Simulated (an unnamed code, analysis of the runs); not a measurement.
# From contact to tunnelling in a linear Pb chain, part 3 of 4

Aim: how does the conductance of a linear Pb chain fall as one bond is opened?

unnamed code; DFT PBE, plane waves, PAW; relaxation of a chain's period (the session's first sound run).

So far, conductance of the junction (G₀): step 4 (transmission between the leads, stretch of the bond -0.2 Å) 2.95; step 5 (stretch of the bond 0.3 Å) 2.88. Also conductance of the lead as this run defines it (G₀): step 3 (the perfect wire) 3.00.

## (6) Landauer integrals

This step: Landauer integrals over the computed T(E), interpolated linearly between its energies (analysis of the runs above).

Conductance and thermopower are moments of T(E) over the thermal window; sliding the window along E stands for a gate that leaves T(E) rigid.

Numbers from this step:

| Item | Value |
| --- | --- |
| conductance at 300 K, interpolated from T(E) | 2.879 G₀ |
| thermopower at 300 K | 0.2040 μV/K |
| Lorenz number over L0 | 0.9978 |

T(E) held rigid; rough near sharp steps of T(E). Table of conductance at 300 K by shift of the leads' level:

```csv
shift of the leads' level (eV),conductance at 300 K (G₀)
-1.6,0.960
-1.4,0.965
-1.2,0.968
-1.0,0.971
-0.8,0.982
-0.6,2.15
-0.4,2.70
-0.2,2.86
0.0,2.88
0.2,2.84
0.4,2.80
0.6,2.77
0.8,2.75
1.0,2.73
1.2,2.71
1.4,2.70
1.6,2.70
```

T(E) held rigid; rough near sharp steps of T(E). Thermopower at 300 K against shift of the leads' level:

```csv
shift of the leads' level (eV),thermopower at 300 K (μV/K)
-1.6,-0.231
-1.4,-0.153
-1.2,-0.111
-1.0,-0.0850
-0.8,-4.66
-0.6,-22.2
-0.4,-3.49
-0.2,-0.936
0.0,0.204
0.2,0.550
0.4,0.485
0.6,0.357
0.8,0.307
1.0,0.267
1.2,0.172
1.4,0.0428
1.6,-0.0306
```

The two levels move by half the bias each and T(E) is held rigid. The current from the zero-bias T(E) by bias:

```csv
bias (V),current from the zero-bias T(E) (μA)
0.000,0
0.100,22.3
0.200,44.6
0.300,66.8
0.400,88.9
0.500,111
0.600,133
0.700,155
0.800,176
0.900,197
1.000,218
1.100,238
1.200,258
1.300,276
1.400,293
1.500,308
1.600,322
1.700,337
1.800,351
1.900,365
2.000,380
```

By hand, Mott's formula: S = −(π²k²T/3e) d ln T/dE, and π²k²T/3e = 7.33 μV/K × eV at 300 K. The computed T is 2.88 at -0.075 eV and 2.87 at +0.065 eV, so d ln T/dE ≈ -0.0277 per eV and S ≈ 0.203 μV/K, against 0.204 from the integrals.

The thermopower is 0.204 μV/K. The Lorenz ratio is 1.00, where the Wiedemann-Franz law gives 1. Moving the level by up to 0.1 eV either way gives -0.23 to 0.45 μV/K.

## (7) Transmission between the leads, stretch of the bond 0.7 Å

This step: DFT PBE, plane waves, PAW; transmission of a junction in a chain (unnamed code).

The bond is now opened by 0.7 Å, the other bonds kept.

The cell differs from the one that the last finished run ended in (c 35.329 → 35.729 Å).

File input.yaml:

```yaml
crystal:
  lattice:
    - [7.5, 0.0, 0.0]
    - [0.0, 7.5, 0.0]
    - [0.0, 0.0, 35.7287947793]
  atoms:
    - { symbol: Pb, position: [0.5, 0.5, 0.0] }
    - { symbol: Pb, position: [0.5, 0.5, 0.081700663] }
    - { symbol: Pb, position: [0.5, 0.5, 0.163401327] }
    - { symbol: Pb, position: [0.5, 0.5, 0.24510199] }
    - { symbol: Pb, position: [0.5, 0.5, 0.326802653] }
    - { symbol: Pb, position: [0.5, 0.5, 0.408503316] }
    - { symbol: Pb, position: [0.5, 0.5, 0.50979602] }
    - { symbol: Pb, position: [0.5, 0.5, 0.591496684] }
    - { symbol: Pb, position: [0.5, 0.5, 0.673197347] }
    - { symbol: Pb, position: [0.5, 0.5, 0.75489801] }
    - { symbol: Pb, position: [0.5, 0.5, 0.836598673] }
    - { symbol: Pb, position: [0.5, 0.5, 0.918299337] }
kpoints:
  mp_grid: { grid: [1, 1, 4] }
scf:
  occupations: { method: fermi_dirac, width: 0.05 }
hamiltonian:
  xc: pbe
output:
  transmission:
    e_range: [-2, 2]
    de: 0.035
    kmesh: [1, 1]
    reduced_basis: true
    leads: [[11, 0]]
  dos: { projected: true, e_range: [-4, 3] }
  write_potential: true
  write_density: true
  volumetric_format: npy
```

Started as:

```bash
> dft run input.yaml --threads 4 --pin off --max-ram 8192MiB --backend cpu --events-out ev --progress --plain --runs-dir out
```

Numbers of over 12 decimals in the logs are rounded to 6 here.

The program printed:

```text
[...]
Crystal: 12 atoms, lattice volume = 2009.745 Å³
Basis set: ecut = 420 eV, 39255 PW (Γ)
Bands: 101, of which v1, the nominal top of the filled ones, is band 84 counted from 1 (83 counted from 0)
Symmetry: 16 space group operations
[...]
k-points: 3 of 4
[...]
basis      : 497 plane waves across, 45 finite elements along
  points     : 1, standing for a mesh of 1 x 1
[...]
filled         : 17.9 meV over the level at which it is neutral
    channels       : 3.000000e0 a spin
[...]
junction   : crystal 0 to crystal 0, -1.46 to 31.35 Å
    transmission   : 2.352978e0 a spin
[...]
conductance    : 3.2293e14 S/m² at 300 K (3.2284e14 on every other energy)
[...]
resistance     : 6.7671e-4 Ω µm² beyond half of each lead's own
[key lines of the parts left out:]
SCF converged after 9 iterations
Free energy (F): -142860.685116 eV
Fermi energy:    -1.309083 eV
```

It took 27 s on 4 threads of Intel Xeon Platinum 8375C at 2.90GHz (Ice Lake), shared host; peak memory 3.3 GiB.

Table of transmission, one spin by energy, zero at the Fermi level:

```csv
energy (eV),"transmission, one spin"
-2.00,0.622
-1.90,0.668
-1.79,0.701
-1.69,0.726
-1.58,0.746
-1.48,0.763
-1.37,0.777
-1.23,0.792
-1.12,0.802
-1.02,0.811
-0.92,0.819
-0.81,0.826
-0.70,0.832
-0.60,1.19
-0.49,1.50
-0.39,1.78
-0.28,2.07
-0.18,2.28
-0.07,2.36
-0.04,2.36
-0.01,2.35
0.07,2.31
0.17,2.23
0.28,2.14
0.38,2.08
0.48,2.03
0.59,1.99
0.69,1.96
0.80,1.93
0.91,1.91
1.01,1.88
1.11,1.87
1.22,1.85
1.36,1.85
1.47,1.86
1.57,1.87
1.68,1.89
1.78,1.90
1.89,1.91
1.99,1.90
```

The conductance is 2.34 G₀, with 3 channels a spin open in the lead. The conductance is 0.81 times that of the last run that gave one. The lead's Hamiltonian steps by 13.8 meV, which the program lets pass, though it counts in the error estimate.

## (8) Transmission between the leads, stretch of the bond 1.2 Å

The bond is now opened by 1.2 Å, the other bonds kept.

The cell differs from the one that the last finished run ended in (c 35.729 → 36.229 Å).

input.yaml, the sections that differ from step 7:

```yaml
crystal:
  lattice:
    - [7.5, 0.0, 0.0]
    - [0.0, 7.5, 0.0]
    - [0.0, 0.0, 36.2287947793]
  atoms:
    - { symbol: Pb, position: [0.5, 0.5, 0.0] }
    - { symbol: Pb, position: [0.5, 0.5, 0.080573098] }
    - { symbol: Pb, position: [0.5, 0.5, 0.161146196] }
    - { symbol: Pb, position: [0.5, 0.5, 0.241719294] }
    - { symbol: Pb, position: [0.5, 0.5, 0.322292392] }
    - { symbol: Pb, position: [0.5, 0.5, 0.40286549] }
    - { symbol: Pb, position: [0.5, 0.5, 0.516561412] }
    - { symbol: Pb, position: [0.5, 0.5, 0.59713451] }
    - { symbol: Pb, position: [0.5, 0.5, 0.677707608] }
    - { symbol: Pb, position: [0.5, 0.5, 0.758280706] }
    - { symbol: Pb, position: [0.5, 0.5, 0.838853804] }
    - { symbol: Pb, position: [0.5, 0.5, 0.919426902] }
# kpoints, scf, hamiltonian, output: as in step 7
```

The program printed:

```text
[...]
Crystal: 12 atoms, lattice volume = 2037.870 Å³
Basis set: ecut = 420 eV, 39929 PW (Γ)
Bands: 101, of which v1, the nominal top of the filled ones, is band 84 counted from 1 (83 counted from 0)
Symmetry: 16 space group operations
[...]
k-points: 3 of 4
[...]
basis      : 497 plane waves across, 45 finite elements along
  points     : 1, standing for a mesh of 1 x 1
[...]
filled         : 18.1 meV over the level at which it is neutral
    channels       : 3.000000e0 a spin
[...]
junction   : crystal 0 to crystal 0, -1.46 to 31.85 Å
    transmission   : 1.392879e0 a spin
[...]
conductance    : 1.9030e14 S/m² at 300 K (1.9018e14 on every other energy)
[...]
resistance     : 2.8350e-3 Ω µm² beyond half of each lead's own
[key lines of the parts left out:]
SCF converged after 9 iterations
Free energy (F): -142860.424144 eV
Fermi energy:    -1.334607 eV
```

The job ended after 28 s (4 threads; peak memory 3.3 GiB; 1.7 min of CPU time).

The conductance is 1.38 G₀, with 3 channels a spin open in the lead. The conductance is 0.59 times that of the last run that gave one. The lead's Hamiltonian steps by 23.4 meV, which the program lets pass, though it counts in the error estimate.

## (9) Transmission between the leads, stretch of the bond 1.8 Å

The bond is now opened by 1.8 Å, the other bonds kept.

The cell differs from the one that the last finished run ended in (c 36.229 → 36.829 Å).

File input.yaml:

```yaml
crystal:
  lattice:
    - [7.5, 0.0, 0.0]
    - [0.0, 7.5, 0.0]
    - [0.0, 0.0, 36.8287947793]
  atoms:
    - { symbol: Pb, position: [0.5, 0.5, 0.0] }
    - { symbol: Pb, position: [0.5, 0.5, 0.079260433] }
    - { symbol: Pb, position: [0.5, 0.5, 0.158520867] }
    - { symbol: Pb, position: [0.5, 0.5, 0.2377813] }
    - { symbol: Pb, position: [0.5, 0.5, 0.317041733] }
    - { symbol: Pb, position: [0.5, 0.5, 0.396302166] }
    - { symbol: Pb, position: [0.5, 0.5, 0.5244374] }
    - { symbol: Pb, position: [0.5, 0.5, 0.603697834] }
    - { symbol: Pb, position: [0.5, 0.5, 0.682958267] }
    - { symbol: Pb, position: [0.5, 0.5, 0.7622187] }
    - { symbol: Pb, position: [0.5, 0.5, 0.841479133] }
    - { symbol: Pb, position: [0.5, 0.5, 0.920739567] }
kpoints:
  mp_grid: { grid: [1, 1, 4] }
scf:
  occupations: { method: fermi_dirac, width: 0.05 }
hamiltonian:
  xc: pbe
output:
  transmission:
    e_range: [-2, 2]
    de: 0.035
    kmesh: [1, 1]
    reduced_basis: true
    leads: [[11, 0]]
  dos: { projected: true, e_range: [-4, 3] }
  write_potential: true
  write_density: true
  volumetric_format: npy
  elf: true
```

The program printed:

```text
[...]
Crystal: 12 atoms, lattice volume = 2071.620 Å³
Basis set: ecut = 420 eV, 40555 PW (Γ)
Bands: 101, of which v1, the nominal top of the filled ones, is band 84 counted from 1 (83 counted from 0)
Symmetry: 16 space group operations
[...]
k-points: 3 of 4
[...]
basis      : 497 plane waves across, 46 finite elements along
  points     : 1, standing for a mesh of 1 x 1
[...]
filled         : 18.9 meV over the level at which it is neutral
    channels       : 3.000000e0 a spin
[...]
junction   : crystal 0 to crystal 0, -1.46 to 32.45 Å
    transmission   : 5.411823e-1 a spin
[...]
conductance    : 7.3881e13 S/m² at 300 K (7.3832e13 on every other energy)
[...]
resistance     : 1.1115e-2 Ω µm² beyond half of each lead's own
[key lines of the parts left out:]
SCF converged after 9 iterations
Free energy (F): -142860.253020 eV
Fermi energy:    -1.366738 eV
```

The job ended after 27 s (4 threads; peak memory 3.4 GiB; 98 s of CPU time).

The conductance is 0.536 G₀, with 3 channels a spin open in the lead. The conductance is 0.39 times that of the last run that gave one. The lead's Hamiltonian steps by 26.5 meV, which the program calls too much for a lead.

## (10) Landauer integrals

This step: Landauer integrals over the computed T(E), interpolated linearly between its energies (analysis of the runs above).

Numbers from this step:

* conductance at 300 K, interpolated from T(E): 0.5360 G₀
* thermopower at 300 K: 1.185 μV/K
* Lorenz number over L0: 0.9760

T(E) held rigid; rough near sharp steps of T(E). The conductance at 300 K by shift of the leads' level:

shift of the leads' level (eV), conductance at 300 K (G₀) and a bar from the least value:
```
    -1.65      0.104 
    -1.55      0.116 #
    -1.45      0.128 ##
    -1.40      0.134 ##
    -1.30      0.147 ###
    -1.20      0.159 ####
    -1.10      0.171 ####
    -1.05      0.177 #####
    -0.95      0.189 #####
    -0.85      0.201 ######
    -0.75      0.213 #######
    -0.65      0.231 ########
    -0.60      0.245 #########
    -0.50      0.276 ###########
    -0.40      0.314 ##############
    -0.30      0.375 #################
    -0.20      0.456 #######################
    -0.15      0.494 #########################
    -0.05      0.536 ############################
     0.05      0.527 ###########################
     0.15      0.500 ##########################
     0.20      0.488 #########################
     0.30      0.471 ########################
     0.40      0.463 #######################
     0.50      0.462 #######################
     0.60      0.464 #######################
     0.65      0.465 #######################
     0.75      0.469 ########################
     0.85      0.474 ########################
     0.95      0.478 ########################
     1.05      0.484 #########################
     1.10      0.488 #########################
     1.20      0.497 #########################
     1.30      0.508 ##########################
     1.40      0.522 ###########################
     1.45      0.530 ###########################
     1.55      0.548 #############################
     1.65      0.568 ##############################
```

T(E) held rigid; rough near sharp steps of T(E). The thermopower at 300 K by shift of the leads' level:

```csv
shift of the leads' level (eV),thermopower at 300 K (μV/K)
-1.65,-8.73
-1.55,-7.69
-1.45,-6.91
-1.40,-6.58
-1.30,-6.03
-1.20,-5.57
-1.10,-5.17
-1.05,-4.99
-0.95,-4.66
-0.85,-4.38
-0.75,-4.72
-0.65,-7.77
-0.60,-8.68
-0.50,-8.82
-0.40,-11.1
-0.30,-14.3
-0.20,-12.9
-0.15,-9.77
-0.05,-1.88
0.05,3.08
0.15,3.83
0.20,3.31
0.30,1.85
0.40,0.641
0.50,-0.0967
0.60,-0.458
0.65,-0.546
0.75,-0.633
0.85,-0.700
0.95,-0.821
1.05,-1.02
1.10,-1.15
1.20,-1.45
1.30,-1.79
1.40,-2.14
1.45,-2.31
1.55,-2.60
1.65,-2.82
```

The two levels move by half the bias each and T(E) is held rigid. Table of current from the zero-bias T(E) by bias:

```csv
bias (V),current from the zero-bias T(E) (μA)
0.000,0
0.100,4.14
0.200,8.21
0.300,12.1
0.400,15.9
0.500,19.5
0.600,22.8
0.700,26.0
0.800,29.1
0.900,32.1
1.000,34.9
1.100,37.8
1.200,40.5
1.300,43.3
1.400,45.9
1.500,48.6
1.600,51.2
1.700,53.9
1.800,56.5
1.900,59.1
2.000,61.6
```

The thermopower is 1.18 μV/K. The Lorenz ratio is 0.98, where the Wiedemann-Franz law gives 1. Moving the level by up to 0.1 eV either way gives -5.8 to 3.9 μV/K.

## (11) Transmission between the leads, stretch of the bond 2.5 Å

This step: DFT PBE, plane waves, PAW; transmission of a junction in a chain (unnamed code).

The bond is now opened by 2.5 Å, the other bonds kept.

The cell differs from the one that the last finished run ended in (c 36.829 → 37.529 Å).

File input.yaml:

```yaml
crystal:
  lattice:
    - [7.5, 0.0, 0.0]
    - [0.0, 7.5, 0.0]
    - [0.0, 0.0, 37.5287947793]
  atoms:
    - { symbol: Pb, position: [0.5, 0.5, 0.0] }
    - { symbol: Pb, position: [0.5, 0.5, 0.07778204] }
    - { symbol: Pb, position: [0.5, 0.5, 0.155564081] }
    - { symbol: Pb, position: [0.5, 0.5, 0.233346121] }
    - { symbol: Pb, position: [0.5, 0.5, 0.311128162] }
    - { symbol: Pb, position: [0.5, 0.5, 0.388910202] }
    - { symbol: Pb, position: [0.5, 0.5, 0.533307758] }
    - { symbol: Pb, position: [0.5, 0.5, 0.611089798] }
    - { symbol: Pb, position: [0.5, 0.5, 0.688871838] }
    - { symbol: Pb, position: [0.5, 0.5, 0.766653879] }
    - { symbol: Pb, position: [0.5, 0.5, 0.844435919] }
    - { symbol: Pb, position: [0.5, 0.5, 0.92221796] }
kpoints:
  mp_grid: { grid: [1, 1, 4] }
scf:
  occupations: { method: fermi_dirac, width: 0.05 }
hamiltonian:
  xc: pbe
output:
  transmission:
    e_range: [-2, 2]
    de: 0.035
    kmesh: [1, 1]
    reduced_basis: true
    leads: [[11, 0]]
  dos: { projected: true, e_range: [-4, 3] }
  write_potential: true
  write_density: true
  volumetric_format: npy
```

The program printed:

```text
[...]
Crystal: 12 atoms, lattice volume = 2110.995 Å³
Basis set: ecut = 420 eV, 41341 PW (Γ)
Bands: 101, of which v1, the nominal top of the filled ones, is band 84 counted from 1 (83 counted from 0)
Symmetry: 16 space group operations
[...]
k-points: 3 of 4
[...]
basis      : 497 plane waves across, 47 finite elements along
  points     : 1, standing for a mesh of 1 x 1
[...]
filled         : 20.0 meV over the level at which it is neutral
    channels       : 3.000000e0 a spin
[...]
junction   : crystal 0 to crystal 0, -1.46 to 33.15 Å
    transmission   : 1.464271e-1 a spin
[...]
conductance    : 2.0055e13 S/m² at 300 K (2.0048e13 on every other energy)
[...]
resistance     : 4.7443e-2 Ω µm² beyond half of each lead's own
[key lines of the parts left out:]
SCF converged after 10 iterations
Free energy (F): -142860.167583 eV
Fermi energy:    -1.403677 eV
```

Run time: 27 s. Hardware: 4 threads; peak memory 3.4 GiB.

The conductance is 0.146 G₀, with 3 channels a spin open in the lead. The conductance is 0.27 times that of the last run that gave one. The lead's Hamiltonian steps by 24.1 meV, which the program lets pass, though it counts in the error estimate.

## (12) Transmission, stretch of the bond 3.3 Å

The bond is now opened by 3.3 Å, the other bonds kept.

The cell differs from the one that the last finished run ended in (c 37.529 → 38.329 Å).

input.yaml, the sections that differ from step 11:

```yaml
crystal:
  lattice:
    - [7.5, 0.0, 0.0]
    - [0.0, 7.5, 0.0]
    - [0.0, 0.0, 38.3287947793]
  atoms:
    - { symbol: Pb, position: [0.5, 0.5, 0.0] }
    - { symbol: Pb, position: [0.5, 0.5, 0.076158571] }
    - { symbol: Pb, position: [0.5, 0.5, 0.152317142] }
    - { symbol: Pb, position: [0.5, 0.5, 0.228475712] }
    - { symbol: Pb, position: [0.5, 0.5, 0.304634283] }
    - { symbol: Pb, position: [0.5, 0.5, 0.380792854] }
    - { symbol: Pb, position: [0.5, 0.5, 0.543048575] }
    - { symbol: Pb, position: [0.5, 0.5, 0.619207146] }
    - { symbol: Pb, position: [0.5, 0.5, 0.695365717] }
    - { symbol: Pb, position: [0.5, 0.5, 0.771524288] }
    - { symbol: Pb, position: [0.5, 0.5, 0.847682858] }
    - { symbol: Pb, position: [0.5, 0.5, 0.923841429] }
# kpoints, scf, hamiltonian, output: as in step 11
```

The program printed:

```text
[...]
Crystal: 12 atoms, lattice volume = 2155.995 Å³
Basis set: ecut = 420 eV, 42185 PW (Γ)
Bands: 101, of which v1, the nominal top of the filled ones, is band 84 counted from 1 (83 counted from 0)
Symmetry: 16 space group operations
[...]
k-points: 3 of 4
[...]
basis      : 497 plane waves across, 48 finite elements along
  points     : 1, standing for a mesh of 1 x 1
[...]
filled         : 20.9 meV over the level at which it is neutral
    channels       : 3.000000e0 a spin
[...]
junction   : crystal 0 to crystal 0, -1.46 to 33.95 Å
    transmission   : 3.058363e-2 a spin
[...]
conductance    : 4.2068e12 S/m² at 300 K (4.2070e12 on every other energy)
[...]
resistance     : 2.3529e-1 Ω µm² beyond half of each lead's own
[key lines of the parts left out:]
SCF converged after 10 iterations
Free energy (F): -142860.135006 eV
Fermi energy:    -1.445317 eV
```

It took 26 s on 4 threads; peak memory 3.5 GiB.

Transmission, one spin against energy, zero at the Fermi level:

```csv
energy (eV),"transmission, one spin"
-2.000,0.00163
-1.895,0.00212
-1.790,0.00264
-1.685,0.00320
-1.615,0.00360
-1.510,0.00425
-1.405,0.00495
-1.300,0.00573
-1.195,0.00658
-1.090,0.00752
-0.985,0.00855
-0.915,0.00928
-0.810,0.0105
-0.705,0.0118
-0.600,0.0135
-0.495,0.0154
-0.390,0.0178
-0.285,0.0211
-0.215,0.0239
-0.110,0.0281
-0.005,0.0306
0.100,0.0318
0.205,0.0331
0.310,0.0350
0.415,0.0374
0.485,0.0393
0.590,0.0425
0.695,0.0460
0.800,0.0500
0.905,0.0545
1.010,0.0596
1.115,0.0654
1.185,0.0698
1.290,0.0772
1.395,0.0860
1.500,0.0964
1.605,0.109
1.710,0.124
1.815,0.142
1.885,0.157
```

The conductance is 0.0305 G₀, with 3 channels a spin open in the lead. The conductance is 0.21 times that of the last run that gave one. The lead's Hamiltonian steps by 21.3 meV, which the program lets pass, though it counts in the error estimate.

(Continued in part 4 of 4.)

[Logs are printed without paths, hosts, clocks, repeated set-up lines and the standing remarks that a program may print on its own settings, such as how far it seeks lower states.]

[Hosts, paths, dates, database ids (printed as entryN), source tags and the programs' standing remarks are cut or masked in the printed files.]
